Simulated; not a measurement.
**Fe/AlN/Fe: point defects in the barrier**

The clean Fe/AlN/Fe junction against two with a defect, one in every cell. Both electrodes are Fe bcc(001) sqrt2 x sqrt2; the barrier is AlN rock salt(001) sqrt2 x sqrt2 (non-polar). In the first transport cell, after relaxation, the nearest pair of electrode and barrier is Fe–N at 2.54 Å, at a slant, at the lower face and Fe–N at 2.54 Å, at a slant, at the upper one. The defect repeats every 4.1 Å in its plane, so the defects form a dense ordered sheet. All share a net of side 4.07 Å, which strains the lower electrode by +1.7 % and the barrier by +0.0 %, against typed lattice constants near PBE's. The first steps treat the bulk electrodes alone.

Main program and level: unnamed code; PBE DFT, plane waves, PAW files, in the first sound run; inputs show where later runs differ.

### 1. The structure

Symmetry: I4/mmm, No. 139, tetragonal system. Conventional cell: a = 2.878 Å, b = 2.878 Å, c = 2.796 Å, α = 90.00°, β = 90.00°, γ = 90.00°. Fe has 8 Fe at 2.47 Å nearest.

### 2. Layer spacing of the electrode

The electrode is held to the junction's net and relaxed along the normal; its spacing is used for the ideal lead layers.

The input, input.yaml:

```yaml
crystal:
  lattice:
    - [4.07, 0.0, 0.0]
    - [0.0, 4.07, 0.0]
    - [0.0, 0.0, 2.7964527804]
  atoms:
    - { symbol: Fe, position: [0.0, 0.0, 0.0], spin: 2.4 }
    - { symbol: Fe, position: [0.5, 0.5, 0.0], spin: 2.4 }
    - { symbol: Fe, position: [0.5, 0.0, 0.5], spin: 2.4 }
    - { symbol: Fe, position: [0.0, 0.5, 0.5], spin: 2.4 }
magnetization:
  spin_polarized: true
kpoints:
  mp_grid: { grid: [8, 8, 11] }
scf:
  occupations: { method: fermi_dirac, width: 0.1 }
  max_iter: 150
hamiltonian:
  xc: pbe
relax:
  f_tol: 0.01
  max_steps: 40
  cell: { fix: [a, b, angles] }
```

Launch:

```console
$ dft run input.yaml --threads 8 --pin off --max-ram 40960MiB --backend cuda --events-out ev --progress --plain --runs-dir out --max-vram 78GiB
```

Numbers of over 12 decimals in the logs are rounded to 6 here.

Log:

```text
Engine: dft, aarch64-unknown-linux-gnu
Pseudopotentials: kind: paw
Pseudopotential: Fe, paw, valence charge 16, recommended cutoff 420 eV (normal), Fe.paw
Functional definition: PBE
  parameter kappa = 0.804
  parameter beta = 0.066725
  exchange = pbe_x(kappa = kappa, mu = beta*pi^2/3)
  correlation = pbe_c(beta = beta)
[...]
Crystal: 4 atoms, lattice volume = 46.323 Å³
Basis set: ecut = 420 eV, 913 PW (Γ), exchange–correlation on 60×60×40 points (8 copies of the dense FFT grid, shifted against one another)
Bands: 45, of which v1, the nominal top of the filled ones, is band 32 counted from 1 (31 counted from 0)
Symmetry: 64 space group operations
Space group: I4/mmm (ITA 139), of the structure as read, at distance tolerance 3.6e-5 Å
Magnetic group: BNS 139.531 (UNI 1191), of the structure as read, at distance tolerance 3.6e-5 Å
k-points: 90 of 704
Non-local potential: Fe, projectors of the file, l = 0: 3, l = 1: 2, l = 2: 3, l = 3: 1
PAW form: soft (Blöchl's): semilocal exchange-correlation on the pseudo side does not see the compensation charge
PAW one-centre angular grid: Fe, 590 points (default); XC on 64 Gauss nodes
Initial density: superposition of atomic densities (chi_scale 0.1, normalization cell)
Starting moments: Σ|m| = 9.6 μB on 4 of 4 sites
Initial wavefunctions: pseudopotential atomic-orbital guess
[...]
Functional: x = pbe(κ = 0.804, μ = 0.219515), c = pbe(β = 0.066725)
SCF iter   1: F=—  HF=-17921.880600 eV  |F-HF|=—  |Δ(HF+E_count)|=         —  Δρ=8.04e-2 (↑5.42e-2 ↓8.04e-2)  dr2=5.02e0  dr2_m=2.81e-1  M=8.693 μB ∫|m|=8.840 μB  β_m=0.30  ethr=3.10e-3  ⟨swp⟩=4.7  Hψ=25739  notcnv=0  defer=3
Mixer restart at iter 1: flushing history
preconditioner: auto → Kerker (q_TF=auto, 2.879 Å⁻¹)  [metal: Δε(μ)=0.007 eV  Ē_g=7.806 eV  σ=0.100 eV  W_gap=0.02  n_scr=18 (ndim 8)  ℏωp=30.9 eV  f_vac=0.000  D(μ)=3.56/eV (n_scr^D=38)]
spin=Collinear: Kerker preconditioning applied to the charge; magnetization (m = ρ↑ − ρ↓) channel mixes plain (no charge-response kernel on spin).
SCF iter   2: F=—  HF=-17920.216044 eV  |F-HF|=—  |Δ(HF+E_count)|=    1.66e0  Δρ=4.29e-2 (↑1.28e-2 ↓4.29e-2)  dr2=6.61e-1  dr2_m=2.26e-1  M=8.782 μB ∫|m|=9.010 μB  β_m=0.39  ethr=3.10e-3  ⟨swp⟩=2.5  Hψ=14072  notcnv=0  defer=180
[...]
SCF iter   4: F=—  HF=-17921.894077 eV  |F-HF|=—  |Δ(HF+E_count)|=         —  Δρ=1.58e-2 (↑1.58e-2 ↓2.70e-3)  dr2=8.44e-2  dr2_m=2.55e-2  M=8.858 μB ∫|m|=9.294 μB  β_m=0.64  ethr=2.30e-5  ⟨swp⟩=2.3  Hψ=16186  notcnv=0  defer=180
Mixer restart at iter 4: flushing history
SCF iter   5: F=—  HF=-17921.974202 eV  |F-HF|=—  |Δ(HF+E_count)|=   8.01e-2  Δρ=2.39e-3 (↑2.19e-3 ↓2.39e-3)  dr2=2.81e-3  dr2_m=5.68e-4  M=8.780 μB ∫|m|=9.240 μB  β_m=0.65  ethr=2.30e-5  ⟨swp⟩=2.1  Hψ=16753  notcnv=0  defer=180
[...]
SCF iter  11: F=-17921.982524 eV  HF=-17921.982524 eV  |F-HF|=4.24e-9  |Δ(HF+E_count)|=   1.36e-8  Δρ=3.52e-6 (↑3.52e-6 ↓1.50e-6)  dr2=6.15e-9  dr2_m=5.55e-10  M=8.782 μB ∫|m|=9.268 μB  ethr=1.35e-10  ⟨swp⟩=2.1  Hψ=24697  notcnv=0
SCF 1 converged in 11 iterations: F = -17921.982524 eV  dr2 = 6.15e-9
  greatest PAW one-centre occupation: 1.001 electrons in one spin orbital (limit 2), on the Fe atom at site 3 (counted from 0), in its partial waves of l = 1
relax step   1: F+E_penalty+E_count = -17921.98252421 eV  Δ(F+E_penalty+E_count) = +0.000e0 eV  max|allowed force component| = 2.726e-25 eV/Å  Δτ_max = 0.0000 Å  P = -3.491 GPa  Ω = 46.323 Å³  fix = [a, b, alpha, beta, gamma]  reactions: a -4.675, b -4.675 GPa  (11 SCF iters, dr2 threshold 1.00e-7 eV, accepted)
[...]
Crystal: 4 atoms, lattice volume = 46.212 Å³
[...]
Starting moments: Σ|m| = 9.6 μB on 4 of 4 sites; this step starts from the density that it was given
[...]
iter 1 solved again at ethr=3.84e-7 eV; its pass at ethr=3.10e-3 eV (dr2=2.46e-4 eV) is discarded
SCF iter   1: F=—  HF=-17921.983220 eV  |F-HF|=—  |Δ(HF+E_count)|=         —  Δρ=1.05e-3 (↑1.05e-3 ↓3.16e-4)  dr2=2.67e-4  dr2_m=1.67e-4  M=8.764 μB ∫|m|=9.246 μB  β_m=0.65  ethr=3.84e-7  ⟨swp⟩=2.0  Hψ=32347  notcnv=0
preconditioner: auto → none  [metal: Δε(μ)=0.007 eV  Ē_g=7.957 eV  σ=0.100 eV  W_gap=0.02  n_scr=4 (ndim 8)  ℏωp=30.9 eV  f_vac=0.000  D(μ)=3.87/eV (n_scr^D=46)]
[...]
SCF 2 converged in 7 iterations: F = -17921.983141 eV  dr2 = 4.43e-10
relax step   2: F+E_penalty+E_count = -17921.98314147 eV  Δ(F+E_penalty+E_count) = -6.173e-4 eV  max|allowed force component| = 3.160e-26 eV/Å  Δτ_max = 0.0000 Å  P = -3.059 GPa  Ω = 46.212 Å³  energy of the carried Pulay correction = +6.525e-5 eV  fix = [a, b, alpha, beta, gamma]  reactions: a -4.353, b -4.353 GPa  (7 SCF iters, dr2 threshold 4.00e-7 eV, accepted)
[...]
SCF 3 converged in 6 iterations: F = -17921.983304 eV  dr2 = 3.18e-7
relax step   3: F+E_penalty+E_count = -17921.98330436 eV  Δ(F+E_penalty+E_count) = -1.629e-4 eV  max|allowed force component| = 1.005e-25 eV/Å  Δτ_max = 0.0000 Å  P = -2.739 GPa  Ω = 46.132 Å³  energy of the carried Pulay correction = +1.125e-4 eV  fix = [a, b, alpha, beta, gamma]  reactions: a -4.115, b -4.115 GPa  (6 SCF iters, dr2 threshold 4.00e-7 eV, accepted)
[...]
SCF 4 converged in 7 iterations: F = -17921.983188 eV  dr2 = 2.31e-12
relax step   4: F+E_penalty+E_count = -17921.98318762 eV  Δ(F+E_penalty+E_count) = +1.167e-4 eV  max|allowed force component| = 3.092e-28 eV/Å  Δτ_max = 0.0000 Å  P = -2.742 GPa  Ω = 46.132 Å³  fix = [a, b, alpha, beta, gamma]  reactions: a -4.117, b -4.117 GPa  stress off target by 8.34e-3 GPa on what of the cell is left free  SCF on the basis re-selected at this cell (its energy is not comparable with the rows above)  (7 SCF iters)
[...]
SCF converged after 7 iterations
Magnetization: 8.7570 μB (36.3785 up, 27.6215 down)
Absolute magnetization: 9.2374 μB (∫|ρ↑−ρ↓|, with the PAW one-centre terms)
Spin contamination: 0.1544 ħ² per cell (⟨S²⟩ above its minimum at these occupations)
Per-site moments (μB) at R_I (Å): [(2.238416, 1.017142), (2.238416, 1.017142), (2.238416, 1.017142), (2.238416, 1.017142)]
Free energy (F): -17921.983188 eV
Harris-Foulkes:  -17921.983188 eV  (|F-HF|=3.64e-12)
Internal energy: -17921.856531 eV  (E = F + TS)
E sigma→0 (E₀):  -17921.919859 eV
Entropy (-TS):   -0.126657 eV (-31.664 meV/atom)
Fermi energy:    18.213251 eV
--- Per-component energies (eV) ---
  E_band       = -866.204606
  E_kinetic    = 1400.314367
  E_local      = -8330.834211  (includes V_loc(G=0)·N_el)
  E_nonlocal   = 874.344177
  E_hartree    = 3495.989262
  E_xc         = -471.045530
  E_vxc        = -606.525243  (∫ρ·V_xc dr)
  E_paw        = -5465.271097  (= ΣΔE_a)
  E_vpaw       = -1195.485574  (= ΣTr[D̂ρ^β])
  E_aug_tail   = 0.003173  (compensation charges beyond the density's cutoff)
  E_ewald      = -9425.356671
  E_smearing   = -0.126657  (= −TS)
  E_closure    = 0.000000  (closes the sum)
  Σ components = -17921.983188   (vs F -17921.983188, Δ=0.00e0)
--- Forces (eV/Å), atoms counted from 1 ---
  atom   1  Fe    -0.00000000     0.00000000    -0.00000000
  atom   2  Fe    -0.00000000     0.00000000    -0.00000000
  atom   3  Fe     0.00000000     0.00000000    -0.00000000
  atom   4  Fe     0.00000000    -0.00000000    -0.00000000
  max |Σ_I F_I| component: 8.08e-28 eV/Å
--- Stress (GPa, compression-positive) ---
       -4.116829       0.000000       0.000000
        0.000000      -4.116829      -0.000000
        0.000000      -0.000000       0.008345
  P = ⅓ Tr σ = -2.7418 GPa (-27.418 kbar)
--- Band table (eV; the first three rows and the last of 180) ---
  k-point 0 ↑: bands = [... 28 lower, 17.0609, 17.1952, 17.2282, 17.2282, 18.2956, 18.2956, 18.3685, 18.4633, ... 9 higher]
  k-point 1 ↑: bands = [... 28 lower, 17.0853, 17.1195, 17.2317, 17.2317, 17.4785, 17.4785, 18.1409, 18.1409, ... 9 higher]
  k-point 2 ↑: bands = [... 28 lower, 16.8971, 17.1529, 17.1529, 17.1929, 17.2414, 17.2414, 17.7494, 17.7494, ... 9 higher]
  k-point 89 ↓: bands = [... 28 lower, 19.7867, 19.7867, 19.7867, 19.7867, 20.2876, 20.2876, 20.2876, 20.2876, ... 9 higher]
--- Relaxed structure (3 steps of the walk, 3 accepted, 1 SCFs on fresh bases) ---
  F+E_penalty+E_count = -17921.98318762 eV   max|allowed force component| = 3.092e-28 eV/Å   (the final SCF, on the basis selected at the relaxed cell)
  cell:  # Å, volume = 46.1319 Å³
    - [4.07, 0, 0]
    - [0, 4.07, 0]
    - [0, 0, 2.784919]
  atoms:
    - { symbol: Fe, position: [0, 0, 0] }
    - { symbol: Fe, position: [0.5, 0.5, 0] }
    - { symbol: Fe, position: [0.5, 0, 0.5] }
    - { symbol: Fe, position: [0, 0.5, 0.5] }
```

Wall time 4.4 s (1 × NVIDIA GB200 with 8 threads of Arm Neoverse V2, shared host); peak memory 1.1 GiB.

Step by step:

```csv
step,energy less that of the first step (eV),largest force component (eV/Å),pressure (GPa),volume (Å³)
1,0.0000,0.0000,-3.49,46.32
2,-0.0006,0.0000,-3.06,46.21
3,-0.0008,0.0000,-2.74,46.13
4,-0.0007,0.0000,-2.74,46.13
```

The log counts 1 steps on a newly chosen plane-wave basis, not all of them marked here; energy and pressure can jump at such steps.

Forces are held to the 64 operations that the run works with; a distortion that breaks them can't arise in this run.

```csv
cell as run,before,after,change
a (Å),4.070,4.070,+0.0 %
b (Å),4.070,4.070,+0.0 %
c (Å),2.796,2.785,-0.4 %
volume (Å³/atom),11.58,11.53,-0.4 %
```

This step gave:

```
free energy            : -17921.9832 eV
Fermi energy           : 18.21 eV
magnetization          : 8.757 μB
absolute magnetization : 9.237 μB
pressure               : -2.742 GPa
```

(Part 1 of 11 ends here.)

[Logs are printed without paths, hosts, clocks, repeated set-up lines and the standing remarks that a program may print on its own settings, such as how far it seeks lower states.]

[Hosts, paths, dates, database ids (printed as entryN), source tags and the programs' standing remarks are cut or masked in the printed files.]
